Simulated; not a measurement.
Entries from a set of simulations; values are calculated unless marked as measured.

## Surface bands of Ge(111)-(1x1)-Au, T4 site, H below

The cell holds 12 atoms: 1 H, 10 Ge and 1 Au. Its edges and angles: a = 4.002 Å, b = 4.002 Å, c = 34.988 Å, α = 90.0°, β = 90.0°, γ = 120.0°. Vacuum lies along c.

```xyz
12
Lattice="4.0022 0.0000 0.0000 -2.0011 3.4660 0.0000 0.0000 0.0000 34.9882" Properties=species:S:1:pos:R:3
H     0.0000    0.0000    8.9520
Ge    0.0000    0.0000   10.5000
Ge    2.0011    1.1553   11.3170
Ge    2.0011    1.1553   13.7678
Ge    0.0000    2.3107   14.5848
Ge    0.0000    2.3107   17.0199
Ge    0.0000    0.0000   17.8250
Ge    0.0000    0.0000   20.2642
Ge    2.0011    1.1553   21.0740
Ge    2.0011    1.1553   23.5570
Ge    0.0000    2.3107   24.8733
Au    2.0011    1.1553   26.1384
```

* method: plane-wave DFT, LDA, built-in PAW (and 2 further levels or steps)
* program: unnamed code
* settings of one run: cutoff 420 eV, 12×12×1 k-mesh, smearing width 0.05 eV, surface Ge(111)-(1x1)-Au, T4 site, H below
* cost: 5 runs, 46 min in all on 4 threads of Arm Neoverse V1, shared host (the runs of this entry)
* notes: The program’s warnings: xc potential rough in thin density. The in-plane lattice is held at a typed value, so part of the relaxation answers the strain against the functional’s own lattice constant. Image-potential states are missing at this level, since the potential falls off too fast in the vacuum.
* work function, upper face: 5.23 eV
* work function, lower face: 4.48 eV
* largest split over 2k that stays linear in k: 1.02 eV Å
* surface-weighted level nearest the Fermi level at K: -0.631 eV
* surface-weighted level nearest the Fermi level at M: -1.16 eV

2 levels at the symmetry points, from 3 eV under the Fermi level to 2.0 eV over it, pass the bound for weight on the outer layers; the nearest lies at -0.63 eV at K. Levels are listed where the outer two layers of both faces together hold 0.3 more of the projected weight than an even spread would give them (0.9 at most); these levels are without spin-orbit coupling; free-electron-like surface states are only partly caught by such projections, and levels that are merely confined by the slab can pass too.

[Logs are printed without paths, hosts, clocks, repeated set-up lines and the standing remarks that a program may print on its own settings, such as how far it seeks lower states.]

[Hosts, paths, dates, database ids (printed as entryN), source tags and the programs' standing remarks are cut or masked in the printed files.]

[Maps of the electrostatic potential energy from the program leave out the sawtooth potential of an applied field or a dipole correction, so their vacuum need not be flat; planar profiles and work functions include it.]
